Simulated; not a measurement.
# Simulated STM of Ni(110) with every third atom of each close-packed row removed, part 5 of 5

What would an STM show on Ni(110) with every third atom of each close-packed row removed at several biases?

Plane-wave DFT, PBE-D3(BJ), built-in PAW (the session's first sound run).

So far, work function, upper face (eV): step 2 (relaxing the slab, PBE D3(BJ)) 4.46; step 3 (images and spectra, PBE D3(BJ)) 4.46; step 4 (another functional: hamiltonian.xc = "rpbe") 4.29; step 5 (another functional: hamiltonian.xc = "r2scan") 4.43.

## (7) A changed input

Level of this step: plane-wave DFT, PBE-D3(BJ), built-in PAW; Tersoff-Hamann images.

Another changed input: it repeats the earlier run that gave the images with basis.ecutwfc to 400 eV and scf.convergence.dr2_threshold from 1e-09 to 1e-08; its output block differs too.

input.yaml reads:

```yaml
crystal:
  lattice:
    - [3.52, 0.0, 0.0]
    - [0.0, 7.4670476093, 0.0]
    - [0.0, 0.0, 21.9780317396]
  atoms:
    - { symbol: Ni, position: [0.0, 1.7e-09, 0.3867498282], spin: 0.7 }
    - { symbol: Ni, position: [0.0, 0.3333333317, 0.3867498282], spin: 0.7 }
    - { symbol: Ni, position: [0.0, 0.6666666667, 0.3867498282], spin: 0.7 }
    - { symbol: Ni, position: [0.5, 0.1666666667, 0.4433749141], spin: 0.7 }
    - { symbol: Ni, position: [0.5, 0.5000000017, 0.4433749141], spin: 0.7 }
    - { symbol: Ni, position: [0.5, 0.8333333317, 0.4433749141], spin: 0.7 }
    - { symbol: Ni, position: [0.0, -0.0016370614, 0.4974990542], spin: 0.7 }
    - { symbol: Ni, position: [0.0, 0.3349703948, 0.4974990542], spin: 0.7 }
    - { symbol: Ni, position: [0.0, 0.6666666667, 0.5005356756], spin: 0.7 }
    - { symbol: Ni, position: [0.5, 0.1666666667, 0.5561528876], spin: 0.7 }
    - { symbol: Ni, position: [0.5, 0.5015453676, 0.5552853696], spin: 0.7 }
    - { symbol: Ni, position: [0.5, 0.8317879657, 0.5552853696], spin: 0.7 }
    - { symbol: Ni, position: [0.0, 0.0024470241, 0.6048822674], spin: 0.7 }
    - { symbol: Ni, position: [0.0, 0.3308863092, 0.6048822674], spin: 0.7 }
magnetization:
  spin_polarized: true
kpoints:
  mp_grid: { grid: [18, 8, 1] }
hamiltonian:
  xc: pbe
  dispersion: d3bj
scf:
  occupations: { method: fermi_dirac, width: 0.05 }
  convergence: { dr2_threshold: 1.0e-08 }
  n_extra_bands: 28
efield:
  axis: 3
  dipole_correction: true
  ramp_position: 0.97
  ramp_width: 0.06
output:
  band_densities: [{ e_range: [-1.0, 0] }, { e_range: [0, 1.0] }]
  write_potential: true
  write_density: true
  volumetric_format: npy
basis:
  ecutwfc: "400 eV"
```

Launch:

```bash
$ dft run input.yaml --threads 4 --pin off --max-ram 12288MiB --backend cpu --events-out ev --progress --plain --runs-dir out
```

Numbers of over 12 decimals in the logs are rounded to 6 here.

The program printed:

```text
Warning: basis.ecutwfc = 400 eV is below the records' recommended 420 eV, and the density's cutoff is lower with it unless basis.ecutrho_ratio is high enough to keep the records' density cutoff: compare with a run at a higher cutoff
[...]
Crystal: 14 atoms, lattice volume = 577.671 Å³
Basis set: ecut = 400 eV, 10513 PW (Γ)
Bands: 154, of which v1, the nominal top of the filled ones, is band 126 counted from 1 (125 counted from 0)
Symmetry: 4 space group operations
k-points: 50 of 144
[...]
Starting moments: Σ|m| = 9.8 μB on 14 of 14 sites
[...]
SCF iter   1: F=—  HF=-81738.660706 eV  |F-HF|=—  |Δ(HF+E_count)|=         —  Δρ=3.05e-2 (↑2.68e-2 ↓3.05e-2)  dr2=1.54e1  dr2_m=3.51e0  M=12.447 μB ∫|m|=12.965 μB  β_m=1.00  ethr=3.10e-3  p=-0.000 e·Å  D=-7.68e-7 V/Å  ΔV_dip=0.00 eV  dr2_dipole=5.79e-5  V_vac-E_F(+/−)=6.95/6.95 eV  ⟨swp⟩=9.4  Hψ=76294  notcnv=0  defer=637
[...]
SCF iter  19: F=-81752.196548 eV  HF=-81752.196548 eV  |F-HF|=3.58e-9  |Δ(HF+E_count)|=  6.55e-10  Δρ=6.93e-7 (↑2.30e-7 ↓6.93e-7)  dr2=4.11e-9  dr2_m=3.88e-10  M=10.059 μB ∫|m|=11.370 μB  ethr=3.79e-12  p=0.002 e·Å  D=7.65e-4 V/Å  ΔV_dip=-0.02 eV  dr2_dipole=3.24e-10  V_vac-E_F(+/−)=4.46/4.48 eV  ⟨swp⟩=13.4  Hψ=66909  notcnv=0
SCF 1 converged in 19 iterations: F = -81752.196548 eV  dr2 = 4.11e-9
[...]
SCF converged after 19 iterations
Magnetization: 10.0587 μB (131.0293 up, 120.9707 down)
Absolute magnetization: 11.3799 μB (∫|ρ↑−ρ↓|, with the PAW one-centre terms)
[...]
Per-site moments (μB) at R_I (Å): [(0.788315, 1.004058), (0.788315, 1.004058), (0.813584, 1.026719), (0.704688, 1.018130), (0.700483, 1.013033), (0.700483, 1.013033), (0.738288, 0.973611), (0.738288, 0.973611), (0.720357, 1.015933), (0.673753, 0.988989), (0.730974, 1.002781), (0.730974, 1.002781), (0.834447, 0.973611), (0.834447, 0.973611)]
Free energy (F): -81752.196548 eV
[...]
Internal energy: -81751.973888 eV  (E = F + TS)
E sigma→0 (E₀):  -81752.085218 eV
Entropy (-TS):   -0.222660 eV (-15.904 meV/atom)
Fermi energy:    1.547399 eV
Dipole field:    D = 0.000779 V/Å  (p = 0.002487 e·Å, saw-weighted, corrected)
Work function:   Φ+ = 4.4630 eV   Φ− = 4.4801 eV
[...]
--- Band table (eV; the first three rows and the last of 100) ---
  k-point 0 ↑: bands = [... 122 lower, 0.8084, 0.8545, 0.8764, 0.8890, 0.9343, 0.9656, 0.9671, 0.9982, ... 24 higher]
  k-point 1 ↑: bands = [... 122 lower, 0.8113, 0.8579, 0.9032, 0.9144, 0.9511, 0.9709, 1.0484, 1.0807, ... 24 higher]
  k-point 2 ↑: bands = [... 122 lower, 0.8357, 0.8760, 0.8839, 0.8936, 0.9309, 0.9452, 1.0876, 1.0929, ... 24 higher]
  k-point 49 ↓: bands = [... 122 lower, 1.7042, 1.7510, 1.7570, 1.7962, 1.8025, 1.8597, 1.8682, 1.9664, ... 24 higher]
--- Band densities, each state counted as filled ---
  window                                       electrons  max residual (eV)  cut levels
  e_range: [-1, 0]                 16.118056 + 21.506944             5.9e-6           0
  e_range: [0, 1]                   2.222222 + 11.062500             4.8e-4           0
```

Run time: 11 min. Hardware: 4 threads of Arm Neoverse V2, shared host; peak memory 7.9 GiB.

This step gave:

| Property | Result |
| --- | --- |
| energy at zero smearing | -81752.0852 eV |
| total moment | 10.06 μB |
| work function, upper face | 4.463 eV |
| dipole along the normal | 0.002487 e·Å |
| decay constant at -1 V | 1.172 Å⁻¹ |
| decay constant at +1 V | 1.091 Å⁻¹ |

Tip height over the top atom over a1 and a2. Constant current at the density 2.082e-04 e/Å^3, sample bias -1 V.

Values in Å, 12 rows by 16 columns, each cell a mean:
```
3.12 3.12 3.10 3.09 3.06 3.03 3.01 2.99 2.99 2.99 3.02 3.04 3.07 3.09 3.11 3.12
2.96 2.96 2.95 2.93 2.90 2.88 2.86 2.84 2.84 2.85 2.87 2.89 2.91 2.93 2.95 2.96
2.73 2.72 2.71 2.70 2.68 2.66 2.65 2.64 2.63 2.64 2.65 2.67 2.69 2.70 2.72 2.72
2.52 2.51 2.51 2.50 2.49 2.49 2.48 2.48 2.48 2.48 2.48 2.49 2.50 2.50 2.51 2.51
2.60 2.59 2.59 2.58 2.56 2.55 2.54 2.54 2.54 2.54 2.55 2.56 2.57 2.58 2.59 2.59
2.85 2.84 2.83 2.82 2.79 2.77 2.75 2.74 2.74 2.74 2.76 2.78 2.80 2.82 2.84 2.85
3.05 3.05 3.03 3.01 2.99 2.96 2.94 2.92 2.92 2.93 2.95 2.97 3.00 3.02 3.04 3.05
3.17 3.16 3.15 3.13 3.10 3.08 3.05 3.03 3.03 3.04 3.06 3.08 3.11 3.14 3.16 3.17
3.22 3.22 3.20 3.18 3.15 3.12 3.09 3.08 3.07 3.08 3.10 3.13 3.16 3.19 3.21 3.22
3.24 3.23 3.21 3.19 3.16 3.13 3.10 3.08 3.08 3.09 3.11 3.14 3.17 3.20 3.22 3.23
3.23 3.23 3.21 3.19 3.16 3.13 3.10 3.08 3.08 3.09 3.11 3.14 3.17 3.20 3.22 3.23
3.21 3.20 3.18 3.17 3.14 3.11 3.08 3.06 3.06 3.07 3.09 3.12 3.15 3.17 3.19 3.20
```
Columns: a1 from 0 to 0.958; rows upwards: a2 from 0 to 0.96.

Tip height over the top atom over a1 and a2. Constant current at the density 2.202e-04 e/Å^3, sample bias -1 V, tip polarisation 0.4 along the up spin.

Ten even steps from '0' (2.40 Å) to '9' (3.25 Å):
```
998888887777777778888889
888887777666666677778888
777776666655555666667777
666655555444444455555666
444444433333333333444444
333322222211111222222333
111111110000000001111111
000000000000000000000000
000000000000000000000000
222111111111111111111122
333333322222222222333333
555554444433333444445555
666666555555455555566666
777777766666666666777777
888888777766666777788888
999988887777777778888999
999999888877777888899999
999999988888788888999999
999999988888888888999999
999999988888888888999999
999999988888888888999999
999999988888888888999999
999999988888888888999999
999999888887778888899999
999998888877777888889999
```
Columns: a1 from 0 to 0.958; rows upwards: a2 from 0 to 0.96.

Tip height over the top atom over a1 and a2. Constant current at the density 2.771e-04 e/Å^3, sample bias +1 V.

Ten even steps from '0' (2.48 Å) to '9' (3.21 Å):
```
999998888777777788889999
888888777776667777788888
777777666665556666677777
666665555544444555556666
444444433333333333444444
222222222211111222222222
111111100000000000111111
000000000000000000000000
000000000000000000000000
111111111111111111111111
333333322222222222333333
555544444433333444444555
666666655555555555666666
887777776666666667777778
888888877777777777888888
999998888877777888889999
999999988887778888999999
999999988888888888999999
999999988888888888999999
999999988887778888999999
999999888887778888899999
999999988887778888999999
999999988888888888999999
999999988888888888999999
999999888887778888899999
```
Columns: a1 from 0 to 0.958; rows upwards: a2 from 0 to 0.96.

Tip height over the top atom over a1 and a2. Constant current at the density 2.367e-04 e/Å^3, sample bias +1 V, tip polarisation 0.4 along the up spin.

Values in Å, 12 rows by 16 columns, each cell a mean:
```
3.13 3.13 3.12 3.10 3.08 3.06 3.03 3.02 3.02 3.02 3.04 3.06 3.09 3.10 3.12 3.13
2.99 2.98 2.97 2.96 2.94 2.92 2.90 2.89 2.89 2.89 2.91 2.92 2.94 2.96 2.98 2.98
2.76 2.76 2.75 2.74 2.73 2.71 2.70 2.70 2.69 2.70 2.71 2.72 2.73 2.74 2.75 2.76
2.58 2.58 2.57 2.57 2.56 2.56 2.56 2.56 2.55 2.56 2.56 2.56 2.57 2.57 2.57 2.58
2.65 2.64 2.64 2.63 2.62 2.62 2.61 2.61 2.61 2.61 2.61 2.62 2.63 2.63 2.64 2.64
2.88 2.87 2.86 2.85 2.83 2.82 2.80 2.79 2.79 2.79 2.81 2.82 2.84 2.85 2.87 2.87
3.07 3.06 3.05 3.04 3.01 2.99 2.97 2.96 2.96 2.96 2.98 3.00 3.02 3.04 3.06 3.07
3.17 3.17 3.15 3.13 3.11 3.09 3.06 3.05 3.05 3.05 3.07 3.09 3.12 3.14 3.16 3.17
3.19 3.19 3.17 3.16 3.13 3.11 3.08 3.07 3.07 3.07 3.09 3.11 3.14 3.16 3.18 3.19
3.18 3.18 3.16 3.15 3.12 3.10 3.07 3.06 3.05 3.06 3.08 3.10 3.13 3.15 3.17 3.18
3.19 3.18 3.17 3.15 3.12 3.10 3.08 3.06 3.06 3.07 3.09 3.11 3.14 3.16 3.18 3.19
3.19 3.19 3.17 3.16 3.13 3.11 3.08 3.07 3.07 3.07 3.09 3.11 3.14 3.16 3.18 3.19
```
Columns: a1 from 0 to 0.958; rows upwards: a2 from 0 to 0.96.

| quantity | this run | earlier run | difference |
| --- | --- | --- | --- |
| work function, upper face (eV) | 4.463 | 4.463 | -2.2e-5 |
| dipole along the normal (e·Å) | 0.002487 | 0.002433 | 5.4e-5 |
| total moment (μB) | 10.06 | 10.06 | -6.9e-4 |
| decay constant at -1 V (Å⁻¹) | 1.172 | 1.173 | -7.7e-5 |
| corrugation at -1 V, setpoint from 3 Å (Å) | 0.7847 | 0.7844 | 3.1e-4 |
| corrugation at -1 V, setpoint from 3 Å, polarised tip (Å) | 0.8531 | 0.8528 | 3.0e-4 |
| decay constant at +1 V (Å⁻¹) | 1.091 | 1.091 | -5.5e-5 |
| corrugation at +1 V, setpoint from 3 Å (Å) | 0.7360 | 0.7354 | 5.8e-4 |

What moves beyond 0.01 in its unit (for the dipole 0.5 % and 5e-5 e·Å, for corrugations under 0.1 Å a tenth of their size): dipole along the normal (+5.42e-05 e·Å).

## (8) Results

```json
{
 "work function": "4.46 eV",
 "filled states, sample bias -0.3 V, setpoint the mean density at 3 Å": "corrugation 0.89 Å, highest 1.2 Å off the nearest upper atom (Ni)",
 "filled states, sample bias -0.3 V, setpoint the mean density at 4.5 Å": "corrugation 0.64 Å, highest 1.2 Å off the nearest upper atom (Ni)",
 "filled states, sample bias -1 V, setpoint the mean density at 3 Å": "corrugation 0.78 Å, highest 1.2 Å off the nearest upper atom (Ni)",
 "filled states, sample bias -1 V, setpoint the mean density at 4.5 Å": "corrugation 0.53 Å, highest 1.2 Å off the nearest upper atom (Ni)",
 "filled states, sample bias -2 V, setpoint the mean density at 3 Å": "corrugation 0.71 Å, highest 1.2 Å off the nearest upper atom (Ni)",
 "filled states, sample bias -2 V, setpoint the mean density at 4.5 Å": "corrugation 0.50 Å, highest 1.2 Å off the nearest upper atom (Ni)",
 "empty states, sample bias +0.3 V, setpoint the mean density at 3 Å": "corrugation 0.72 Å, highest over Ni",
 "empty states, sample bias +0.3 V, setpoint the mean density at 4.5 Å": "corrugation 0.40 Å, highest 1.2 Å off the nearest upper atom (Ni)",
 "empty states, sample bias +1 V, setpoint the mean density at 3 Å": "corrugation 0.74 Å, highest over Ni",
 "empty states, sample bias +1 V, setpoint the mean density at 4.5 Å": "corrugation 0.47 Å, highest 1.2 Å off the nearest upper atom (Ni)",
 "empty states, sample bias +2 V, setpoint the mean density at 3 Å": "corrugation 0.92 Å, highest 1.2 Å off the nearest upper atom (Ni)",
 "empty states, sample bias +2 V, setpoint the mean density at 4.5 Å": "corrugation 0.58 Å, highest 1.2 Å off the nearest upper atom (Ni)"
}
```

In words: The bright spots lie over a site between the upper atoms in the filled states and over Ni or, by bias and height, over a site between the upper atoms in the empty states, with corrugations from 0.40 to 0.92 Å. Between 3 and 5 Å the density falls as exp(−2κz) with κ from 0.92 to 1.20 Å⁻¹, so the current drops by a factor of 6.3 to 11 per ångström. A spin-polarised tip changes the corrugation; over all biases run the largest change is from 0.72 to 0.64 Å. The Tersoff-Hamann model takes an s-wave tip and leaves out forces between tip and sample. The in-plane cell was held at the value typed in, not relaxed. The magnetic order is the one reached from the typed start; other orders were not compared.

[Logs are printed without paths, hosts, clocks, repeated set-up lines and the standing remarks that a program may print on its own settings, such as how far it seeks lower states.]

[Hosts, paths, dates, database ids (printed as entryN), source tags and the programs' standing remarks are cut or masked in the printed files.]
